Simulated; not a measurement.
ZnCdTeSe (zincblende [001] superlattice), computed twice by G0W0.

The cell holds 16 atoms: 4 Cd, 4 Se, 4 Zn and 4 Te. Cell: a = 4.248 Å, b = 4.238 Å, c = 23.997 Å, α = 90.0°, β = 90.0°, γ = 90.0°. It derives from CdSe. Regions: CdSe, 8 atoms (4 Cd and 4 Se); ZnTe, 8 atoms (4 Zn and 4 Te). The structure's axis is c.

```xyz
16
Lattice="4.2478 0.0000 0.0000 0.0000 4.2384 0.0000 0.0000 0.0000 23.9975" Properties=species:S:1:pos:R:3 pbc="T T T"
Cd    0.0000    0.0000    0.8314
Se    2.1239    0.0000    2.3370
Cd    2.1239    2.1192    3.8494
Se    0.0000    2.1192    5.3487
Cd    0.0000    0.0000    6.8579
Se    2.1239    0.0000    8.3576
Cd    2.1239    2.1192    9.8656
Se    0.0000    2.1192   11.3764
Zn    0.0000    0.0000   12.6382
Te    2.1239    0.0000   14.1236
Zn    2.1239    2.1192   15.6162
Te    0.0000    2.1192   17.1095
Zn    0.0000    0.0000   18.6080
Te    2.1239    0.0000   20.1006
Zn    2.1239    2.1192   21.6002
Te    0.0000    2.1192   23.0819
```

The structure was relaxed with LDA. The runs that relaxed it are not among those shown. Spin-orbit coupling is left out unless a run names it. PAW set soft_2, made with PBE.

The first (start LDA, 4×4×2 mesh, 1289 empty bands, screening to 120 eV; 1 × NVIDIA H100 80GB HBM3 (shared by 6 runs) with 3 threads of AMD EPYC 7R13 (Zen 3), shared host) gave, on its mesh: starting gap 0.47 eV, G0W0 gap 1.28 eV, RPA ε∞ (mean) 18.07, 7.5 min.

The second gave: starting gap 0.47 eV, G0W0 gap 1.41 eV, RPA ε∞ (mean) 18.11, 3.2 min.

What was changed in the input? Choose among start, files, mesh, bands and cutoff, frequency model or another key.

Changed: empty bands from 1289 to 326 and screening cutoff (eV) from 120.0 to 48. The starting gap stayed, which rules out the functional and points to the GW step. Other changes could give like numbers; this is the one that was made.

Limits: not at the basis limit; no spin-orbit coupling; coarse k mesh.

[Paths, hosts, dates, memory and timing lines, banners, echoed tables and standing remarks are left out of the program output.]

[Logs are printed without paths, hosts, clocks, repeated set-up lines and the standing remarks that a program may print on its own settings, such as how far it seeks lower states.]

[Runs of the session that timed out or met a known fault of the program may be left out.]

[Cells called generated may have been cut or substituted from an entry of the Crystallography Open Database or the Materials Project.]

[Hosts, paths, dates, database ids (printed as entryN), source tags and the programs' standing remarks are cut or masked in the printed files.]
